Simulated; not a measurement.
# How many bands does the GW gap of Ga2S3 (alpha (ferroelectric) quintuple layer) need?

Wanted: a G0W0 gap for Ga2S3 (alpha (ferroelectric) quintuple layer) that is converged in bands and cutoff, or an estimate of the limit.

Main program and level: unnamed code; G0W0 on PBE, plane waves, PAW; PAW set soft_1.

**1. The starting structure**

The cell holds 5 atoms: 3 S and 2 Ga. Cell: a = 3.646 Å, b = 3.646 Å, c = 35.100 Å, α = 90.0°, β = 90.0°, γ = 120.0°. Vacuum lies along c.

The structure was relaxed with PBE. The runs that relaxed it are not among those shown. The Coulomb interaction is cut off across the vacuum.

**2. 79 empty bands, screening to 19.5 eV**

G0W0 replaces the xc potential by the self-energy, built once from these orbitals. Only a window of levels is corrected, while the sums run over the empty bands that the input names. This step takes PAW set soft_1 files.

Contents of input.yaml:

```yaml
crystal:
  lattice:
    - [3.6458057, 0.0, 0.0]
    - [-1.82290285, 3.1573603534, 0.0]
    - [0.0, 0.0, 35.1]
  atoms:
    - { symbol: S, position: [0.0, 0.0, 0.5847783428] }
    - { symbol: Ga, position: [0.3333333333, 0.6666666667, 0.5548184617] }
    - { symbol: S, position: [0.3333333333, 0.6666666667, 0.4916661319] }
    - { symbol: Ga, position: [0.6666666667, 0.3333333333, 0.4476090537] }
    - { symbol: S, position: [0.0, 0.0, 0.4152216572] }
  periodic: [true, true, false]
kpoints:
  mp_grid: { grid: [6, 6, 1] }
hamiltonian:
  xc: pbe
  pseudopotentials: { kind: paw, paw: { folder: soft_1 } }
scf:
  occupations: { method: fixed }
gw:
  n_empty_bands: 79
  ecut_chi: 19.5
  qp_bands: [v2, c2]
  qp_kpoints: band_edges
  screening: { model: contour_deformation }
```

On the command line:

```sh
$ dft run input.yaml --threads 4 --pin off --max-ram 17510MiB --backend cpu --events-out ev --progress --plain --runs-dir out
```

Numbers of over 12 decimals in the logs are rounded to 6 here.

The program printed:

```text
Engine: dft, aarch64-unknown-linux-gnu
Pseudopotentials: kind: paw
Pseudopotential: S, paw, valence charge 6, recommended cutoff 420 eV (normal), soft_1/S.paw
Pseudopotential: Ga, paw, valence charge 13, recommended cutoff 420 eV (normal), soft_1/Ga.paw
Functional definition: PBE
  parameter kappa = 0.804
  parameter beta = 0.066725
  exchange = pbe_x(kappa = kappa, mu = beta*pi^2/3)
  correlation = pbe_c(beta = beta)
Crystal: 5 atoms, lattice volume = 404.040 Å³
Basis set: ecut = 420 eV, 7797 PW (Γ)
Bands: 27, of which v1, the nominal top of the filled ones, is band 22 counted from 1 (21 counted from 0)
Symmetry: 6 space group operations
Space group: P3m1 (ITA 156), of the structure as read, at distance tolerance 7.4e-5 Å
k-points: 7 of 36 (time reversal used)
Non-local potential: S, projectors of the file, l = 0: 2, l = 1: 2, l = 2: 1
Non-local potential: Ga, projectors of the file, l = 0: 2, l = 1: 2, l = 2: 3, l = 3: 1
PAW form: soft (Blöchl's): semilocal exchange-correlation on the pseudo side does not see the compensation charge
PAW one-centre angular grid: S, 110 points (default); XC on 64 Gauss nodes
PAW one-centre angular grid: Ga, 590 points (default); XC on 64 Gauss nodes
Initial density: superposition of atomic densities (neutral atoms: chi_scale 0, normalization atom)
Initial wavefunctions: pseudopotential atomic-orbital guess
Functional: x = pbe(κ = 0.804, μ = 0.219515), c = pbe(β = 0.066725)
SCF iter   1: F=—  HF=-10276.096191 eV  |F-HF|=—  |Δ(HF+E_count)|=         —  Δρ=2.50e-2  dr2=3.43e0  ethr=3.10e-3  ⟨swp⟩=7.6  Hψ=1009  notcnv=0  defer=21
preconditioner: auto → Resta (q_TF=auto, 1.885 Å⁻¹)  ε∞=1.8  [insulator: Δε(μ)=2.481 eV  Ē_g=13.329 eV  n_scr=20 (ndim 8)  ℏωp=12.3 eV  f_vac=0.721  ε∞_Penn≈1.8  vacuum switching on, ρ_ref=1.3e-2 e/Å³]
SCF iter   2: F=—  HF=-10275.430342 eV  |F-HF|=—  |Δ(HF+E_count)|=   6.66e-1  Δρ=1.27e-2  dr2=2.26e0  ethr=3.10e-3  ⟨swp⟩=5.6  Hψ=578  notcnv=0  defer=20
SCF iter   3: F=—  HF=-10275.455482 eV  |F-HF|=—  |Δ(HF+E_count)|=   2.51e-2  Δρ=9.47e-3  dr2=2.07e0  ethr=3.10e-3  ⟨swp⟩=4.4  Hψ=355  notcnv=0  defer=21
SCF iter   4: F=—  HF=-10275.232976 eV  |F-HF|=—  |Δ(HF+E_count)|=   2.23e-1  Δρ=4.35e-3  dr2=6.34e-2  ethr=3.10e-3  ⟨swp⟩=3.7  Hψ=291  notcnv=0  defer=21
SCF iter   5: F=—  HF=-10275.244063 eV  |F-HF|=—  |Δ(HF+E_count)|=   1.11e-2  Δρ=1.14e-3  dr2=1.81e-2  ethr=1.44e-4  ⟨swp⟩=4.7  Hψ=442  notcnv=0  defer=21
SCF iter   6: F=—  HF=-10275.242558 eV  |F-HF|=—  |Δ(HF+E_count)|=   1.50e-3  Δρ=5.92e-4  dr2=2.90e-3  ethr=4.11e-5  ⟨swp⟩=4.3  Hψ=426  notcnv=0  defer=21
SCF iter   7: F=—  HF=-10275.242036 eV  |F-HF|=—  |Δ(HF+E_count)|=   5.23e-4  Δρ=1.72e-4  dr2=3.45e-4  ethr=6.58e-6  ⟨swp⟩=3.7  Hψ=389  notcnv=0  defer=21
SCF iter   8: F=—  HF=-10275.242004 eV  |F-HF|=—  |Δ(HF+E_count)|=   3.17e-5  Δρ=7.51e-5  dr2=5.43e-5  ethr=7.85e-7  ⟨swp⟩=2.4  Hψ=376  notcnv=0  defer=21
SCF iter   9: F=—  HF=-10275.242008 eV  |F-HF|=—  |Δ(HF+E_count)|=   3.66e-6  Δρ=2.75e-5  dr2=5.09e-6  ethr=1.23e-7  ⟨swp⟩=2.9  Hψ=365  notcnv=0  defer=21
SCF iter  10: F=—  HF=-10275.242010 eV  |F-HF|=—  |Δ(HF+E_count)|=   2.29e-6  Δρ=7.87e-6  dr2=5.71e-7  ethr=1.16e-8  ⟨swp⟩=3.4  Hψ=439  notcnv=0  defer=21
SCF iter  11: F=-10275.242010 eV  HF=-10275.242010 eV  |F-HF|=1.47e-8  |Δ(HF+E_count)|=   3.15e-7  Δρ=2.53e-6  dr2=2.79e-8  ethr=2.27e-10  ⟨swp⟩=18.3  Hψ=1403  notcnv=0
SCF 1 converged in 11 iterations: F = -10275.242010 eV  dr2 = 2.79e-8
  greatest PAW one-centre occupation: 0.996 electrons in one spin orbital (limit 2), on the Ga atom at site 3 (counted from 0), in its partial waves of l = 2
NSCF: frozen V_eff on 7 k-points
G₀W₀ screening: q 1/7
[... further progress lines ...]
SCF converged after 11 iterations
Free energy (F): -10275.242010 eV
Harris-Foulkes:  -10275.242010 eV  (|F-HF|=1.47e-8)
Internal energy: -10275.242010 eV  (E = F + TS)
E sigma→0 (E₀):  -10275.242010 eV
Fermi energy:    -6.120511 eV
--- Per-component energies (eV) ---
  E_band       = -684.340841
  E_kinetic    = 537.955071
  E_local      = -98898.533595  (includes V_loc(G=0)·N_el)
  E_nonlocal   = -78.544516
  E_hartree    = 49482.725255
  E_xc         = -390.831580
  E_vxc        = -356.891692  (∫ρ·V_xc dr)
  E_paw        = -5814.807691  (= ΣΔE_a)
  E_vpaw       = -853.772956  (= ΣTr[D̂ρ^β])
  E_aug_tail   = -0.000422  (compensation charges beyond the density's cutoff)
  E_ewald      = 44886.795469
  E_smearing   = -0.000000  (= −TS)
  E_closure    = -0.000000  (closes the sum)
  Σ components = -10275.242010   (vs F -10275.242010, Δ=0.00e0)
--- Band table (eV; the first three rows and the last of 7) ---
  k-point 0: bands = [... 18 lower, -6.4487, -6.4487, -6.3179, -6.3179, -4.4748, -3.2068, -1.6442 (-1.6443°), -1.1248, ... 1 higher]
  k-point 1: bands = [... 18 lower, -7.2609, -7.1447, -6.8270, -6.1205, -3.5699, -2.7255, -1.8005 (-1.8005°), -0.8298, ... 1 higher]
  k-point 2: bands = [... 18 lower, -7.9892, -7.8761, -6.9383, -6.2623, -3.9869, -3.4188, -2.3135, -0.6631, ... 1 higher]
  k-point 6: bands = [... 18 lower, -8.7532, -8.4567, -7.9701, -6.4650, -3.5366, -2.8323, -1.3624, -0.3733, ... 1 higher]
  ° read free of the cell's end (the report's vacuum.weakly_bound_levels)
--- G₀W₀: contour deformation, 6 samples at zero and on the imaginary axis and 2 off it, 36 q-points, 79 empty bands' worth ---
  eigenvalues of the whole cell's RPA ε∞ on this k-mesh (on a slab, of 1 + 4πα/V) = 1.2081, 2.6408, 2.6408; static W/v taken at q = 0 is 0.547561
  gw.qp_kpoints: band_edges: 6 of 7 stored k-points solved, in 1 pass; an edge of the gap read off the rows below is read off those points alone
    valence top: of the k-points left out ik 4 came nearest to being solved in a further pass, in band 22 (counted from 1, as in the quasiparticle table): it holds the edge there only if its correction is more favourable than any solved in that band by at least 0.504 eV; those differ by 0.125 eV
    conduction bottom: of the k-points left out ik 4 came nearest to being solved in a further pass, in band 23 (counted from 1, as in the quasiparticle table): it holds the edge there only if its correction is more favourable than any solved in that band by at least 1.157 eV; those differ by 0.277 eV
    ik  band        ε_KS         Σx   Σc(E_QP)       V_xc       Z   E_QP_lin       E_QP  E_QP is
     0    21     -6.3179   -18.7194     2.6003   -15.9870  0.7619    -6.4504    -6.4500  root
     0    22     -6.3179   -18.7194     2.6003   -15.9870  0.7619    -6.4504    -6.4500  root
     0    23     -4.4748   -10.2274    -2.7924   -14.3196  0.7944    -3.1369    -3.1750  root
     0    24     -3.2068   -10.3623    -3.0179   -14.7603  0.7913    -1.7760    -1.8266  root
     1    21     -6.8270   -17.7457     2.7340   -14.7759  0.7469    -7.0643    -7.0628  root
     1    22     -6.1205   -18.6816     2.5231   -16.0609  0.7632    -6.2182    -6.2180  root
     1    23     -3.5699   -10.6201    -2.9511   -15.0360  0.7842    -2.0423    -2.1050  root
     1    24     -2.7255    -9.9722    -3.1293   -14.5237  0.7801    -1.2387    -1.3034  root
     2    21     -6.9383   -17.7063     2.7800   -14.6824  0.7385    -7.1840    -7.1822  root
     2    22     -6.2623   -18.6351     2.5660   -15.9284  0.7609    -6.4034    -6.4030  root
     2    23     -3.9869    -9.3981    -2.8169   -13.5017  0.7893    -2.6618    -2.7001  root
     2    24     -3.4188    -9.5156    -3.0672   -13.9384  0.7854    -2.0134    -2.0632  root
     3    21     -6.8996   -17.6843     2.8051   -14.6336  0.7365    -7.1470    -7.1452  root
     3    22     -6.3648   -18.6235     2.5988   -15.8614  0.7593    -6.5287    -6.5281  root
     3    23     -4.2795    -9.5272    -2.7023   -13.4410  0.7902    -3.0365    -3.0681  root
     3    24     -3.9079    -9.4641    -2.9536   -13.7381  0.7896    -2.5452    -2.5875  root
     5    21     -7.3245   -18.0289     2.7125   -15.0783  0.7427    -7.5643    -7.5626  root
     5    22     -6.5548   -17.8572     2.7104   -14.9243  0.7479    -6.7784    -6.7772  root
     5    23     -3.5431    -9.9608    -2.7929   -14.0629  0.7833    -2.1903    -2.2338  root
     5    24     -3.0692   -10.0811    -3.1228   -14.6703  0.7790    -1.5329    -1.6028  root
     6    21     -7.9701   -18.1620     2.7329   -15.1752  0.7369    -8.2262    -8.2241  root
     6    22     -6.4650   -17.9201     2.7543   -14.9534  0.7466    -6.6785    -6.6773  root
     6    23     -3.5366    -8.9272    -2.8891   -13.0043  0.7858    -2.3150    -2.3486  root
     6    24     -2.8323   -10.2003    -3.2363   -14.9613  0.7766    -1.2221    -1.3076  root
```

Elapsed: 27 s, on 4 threads of Arm Neoverse V2, shared host; peak memory 1 GiB; 100 s of CPU time.

Reading the cycles: dr2 is the Hartree energy of the density residual (eV), the measure of convergence; HF is the Harris–Foulkes estimate of the energy, which meets the free energy F at convergence.

This step gave:

```
bands summed                                 : 101
plane waves in the screening matrix          : 103
q-points in the mesh                         : 36
G0W0 gap on the mesh                         : 3.043 eV
k of the valence top                         : 0, 0.1667, 0
k of the conduction bottom                   : 0, 0, 0
starting gap on the mesh                     : 1.646 eV
Z at the valence top                         : 0.7632
Z at the conduction bottom                   : 0.7944
least direct G0W0 gap on the computed points : 3.275 eV
```

The gap on the mesh goes from 1.65 eV to 3.04 eV, a correction of +1.40 eV. Between the two edge states, bare exchange in place of the xc potential would open the gap by 6.71 eV, and correlation takes back 5.32 eV.

**3. 223 empty bands, screening to 39 eV**

Another rung: the empty bands reach about as high as the screening cutoff, so the two stay in balance.

input.yaml, as its differences from that of step 2:

```diff
@@ -20,4 +20,4 @@
 gw:
-  n_empty_bands: 79
-  ecut_chi: 19.5
+  n_empty_bands: 223
+  ecut_chi: 39.0
   qp_bands: [v2, c2]
```

The program printed:

```text
[...]
Crystal: 5 atoms, lattice volume = 404.040 Å³
Basis set: ecut = 420 eV, 7797 PW (Γ)
Bands: 27, of which v1, the nominal top of the filled ones, is band 22 counted from 1 (21 counted from 0)
Symmetry: 6 space group operations
[...]
k-points: 7 of 36 (time reversal used)
[...]
SCF iter   1: F=—  HF=-10276.096191 eV  |F-HF|=—  |Δ(HF+E_count)|=         —  Δρ=2.50e-2  dr2=3.43e0  ethr=3.10e-3  ⟨swp⟩=7.6  Hψ=1009  notcnv=0  defer=21
[...]
SCF iter  11: F=-10275.242010 eV  HF=-10275.242010 eV  |F-HF|=1.47e-8  |Δ(HF+E_count)|=   3.15e-7  Δρ=2.53e-6  dr2=2.79e-8  ethr=2.27e-10  ⟨swp⟩=18.3  Hψ=1403  notcnv=0
SCF 1 converged in 11 iterations: F = -10275.242010 eV  dr2 = 2.79e-8
[...]
NSCF: frozen V_eff on 7 k-points
G₀W₀ screening: q 1/7
[... further progress lines ...]
SCF converged after 11 iterations
Free energy (F): -10275.242010 eV
[...]
Internal energy: -10275.242010 eV  (E = F + TS)
E sigma→0 (E₀):  -10275.242010 eV
Fermi energy:    -6.120511 eV
[...]
--- Band table (eV; the first three rows and the last of 7) ---
  k-point 0: bands = [... 18 lower, -6.4487, -6.4487, -6.3179, -6.3179, -4.4748, -3.2068, -1.6442 (-1.6443°), -1.1248, ... 1 higher]
  k-point 1: bands = [... 18 lower, -7.2609, -7.1447, -6.8270, -6.1205, -3.5699, -2.7255, -1.8005 (-1.8005°), -0.8298, ... 1 higher]
  k-point 2: bands = [... 18 lower, -7.9892, -7.8761, -6.9383, -6.2623, -3.9869, -3.4188, -2.3135, -0.6631, ... 1 higher]
  k-point 6: bands = [... 18 lower, -8.7532, -8.4567, -7.9701, -6.4650, -3.5366, -2.8323, -1.3624, -0.3733, ... 1 higher]
  ° read free of the cell's end (the report's vacuum.weakly_bound_levels)
[...]
bands read: the sum over 245 bands ends inside a degenerate multiplet in 1 slot, whose members it reads at an even weight; the widest, k=0: bands 245 to 246 (counted from 1) at 1/2 each
[...]
0    21     -6.3179   -18.7194     2.3973   -15.9870  0.7484    -6.6555    -6.6530  root
     0    22     -6.3179   -18.7194     2.3973   -15.9870  0.7484    -6.6555    -6.6530  root
     0    23     -4.4748   -10.2274    -3.0636   -14.3196  0.7841    -3.4258    -3.4462  root
     0    24     -3.2068   -10.3623    -3.3149   -14.7603  0.7810    -2.0969    -2.1236  root
     1    21     -6.8270   -17.7457     2.5571   -14.7759  0.7356    -7.2443    -7.2396  root
     1    22     -6.1205   -18.6816     2.3184   -16.0609  0.7496    -6.4246    -6.4228  root
     1    23     -3.5699   -10.6201    -3.2521   -15.0360  0.7725    -2.3734    -2.4060  root
     1    24     -2.7255    -9.9722    -3.4453   -14.5237  0.7686    -1.5859    -1.6193  root
[...]
6    21     -7.9701   -18.1620     2.5603   -15.1752  0.7272    -8.4029    -8.3967  root
     6    22     -6.4650   -17.9201     2.5664   -14.9534  0.7345    -6.8694    -6.8652  root
     6    23     -3.5366    -8.9272    -3.1664   -13.0043  0.7757    -2.6083    -2.6259  root
     6    24     -2.8323   -10.2003    -3.5323   -14.9613  0.7648    -1.5579    -1.6036  root
```

Run time: 79 s. Hardware: 4 threads; peak memory 2.3 GiB.

This step gave:

- bands summed: 245
- plane waves in the screening matrix: 197
- q-points in the mesh: 36
- G0W0 gap on the mesh: 2.977 eV
- k of the valence top: 0, 0.1667, 0
- k of the conduction bottom: 0, 0, 0
- starting gap on the mesh: 1.646 eV
- Z at the valence top: 0.7496
- Z at the conduction bottom: 0.7841
- least direct G0W0 gap on the computed points: 3.207 eV

Against the run with 6×6×1 mesh, 79 empty bands, screening to 19.5 eV, PAW set soft_1 files, the gap moves by −0.07 eV.

**4. 480 empty bands, screening to 65 eV**

input.yaml, as its differences from that of step 3:

```diff
@@ -19,5 +19,6 @@
   occupations: { method: fixed }
+  convergence: { dr2_threshold: 1.0e-10 }
 gw:
-  n_empty_bands: 223
-  ecut_chi: 39.0
+  n_empty_bands: 480
+  ecut_chi: 65.0
   qp_bands: [v2, c2]
```

The program printed:

```text
[...]
Crystal: 5 atoms, lattice volume = 404.040 Å³
Basis set: ecut = 420 eV, 7797 PW (Γ)
Bands: 27, of which v1, the nominal top of the filled ones, is band 22 counted from 1 (21 counted from 0)
Symmetry: 6 space group operations
[...]
k-points: 7 of 36 (time reversal used)
[...]
1    24     -2.7255    -9.9722    -3.6864   -14.5237  0.7643    -1.8420    -1.8604  root
[...]
6    21     -7.9701   -18.1620     2.3729   -15.1752  0.7232    -8.5979    -8.5840  root
     6    22     -6.4649   -17.9200     2.3550   -14.9534  0.7289    -7.0867    -7.0765  root
     6    23     -3.5365    -8.9273    -3.3718   -13.0043  0.7727    -2.8217    -2.8313  root
     6    24     -2.8323   -10.2003    -3.7727   -14.9613  0.7602    -1.8177    -1.8439  root
[key lines of the parts left out:]
SCF converged after 14 iterations
Free energy (F): -10275.242010 eV
Fermi energy:    -6.120447 eV
```

Wall time 5.7 min (4 threads); peak memory 5.1 GiB.

Numbers from this step:

- bands summed: 502
- plane waves in the screening matrix: 521
- G0W0 gap on the mesh: 3.015 eV
- k of the valence top: 0, 0.1667, 0
- k of the conduction bottom: 0, 0, 0
- starting gap on the mesh: 1.646 eV
- least direct G0W0 gap on the computed points: 3.237 eV

Against the run with 6×6×1 mesh, 223 empty bands, screening to 39 eV, PAW set soft_1 files, the gap moves by +0.04 eV.

**5. 883 empty bands, screening to 97.5 eV**

input.yaml, as its differences from that of step 4:

```diff
@@ -19,6 +19,5 @@
   occupations: { method: fixed }
-  convergence: { dr2_threshold: 1.0e-10 }
 gw:
-  n_empty_bands: 480
-  ecut_chi: 65.0
+  n_empty_bands: 883
+  ecut_chi: 97.5
   qp_bands: [v2, c2]
```

The program printed:

```text
[...]
Crystal: 5 atoms, lattice volume = 404.040 Å³
Basis set: ecut = 420 eV, 7797 PW (Γ)
Bands: 27, of which v1, the nominal top of the filled ones, is band 22 counted from 1 (21 counted from 0)
Symmetry: 6 space group operations
[...]
k-points: 7 of 36 (time reversal used)
[...]
1    24     -2.7255    -9.9722    -3.8604   -14.5237  0.7625    -2.0232    -2.0344  root
[...]
6    21     -7.9701   -18.1620     2.2224   -15.1752  0.7206    -8.7574    -8.7346  root
     6    22     -6.4650   -17.9201     2.1869   -14.9534  0.7256    -7.2620    -7.2447  root
     6    23     -3.5366    -8.9272    -3.5117   -13.0043  0.7714    -2.9653    -2.9712  root
     6    24     -2.8323   -10.2003    -3.9496   -14.9613  0.7582    -2.0042    -2.0208  root
[key lines of the parts left out:]
SCF converged after 11 iterations
Free energy (F): -10275.242010 eV
Fermi energy:    -6.120511 eV
```

Wall time 21 min (4 threads); peak memory 12 GiB.

This step gave:

- bands summed: 905
- plane waves in the screening matrix: 819
- G0W0 gap on the mesh: 3.030 eV
- k of the valence top: 0, 0.1667, 0
- k of the conduction bottom: 0, 0, 0
- starting gap on the mesh: 1.646 eV
- least direct G0W0 gap on the computed points: 3.242 eV

Against the run with 6×6×1 mesh, 480 empty bands, screening to 65 eV, PAW set soft_1 files, the gap moves by +0.014 eV.

[end of part 1 of 2]

[Paths, hosts, dates, memory and timing lines, banners, echoed tables and standing remarks are left out of the program output.]

[Logs are printed without paths, hosts, clocks, repeated set-up lines and the standing remarks that a program may print on its own settings, such as how far it seeks lower states.]

[Runs of the session that timed out or met a known fault of the program may be left out.]

[Cells called generated may have been cut or substituted from an entry of the Crystallography Open Database or the Materials Project.]

[Hosts, paths, dates, database ids (printed as entryN), source tags and the programs' standing remarks are cut or masked in the printed files.]
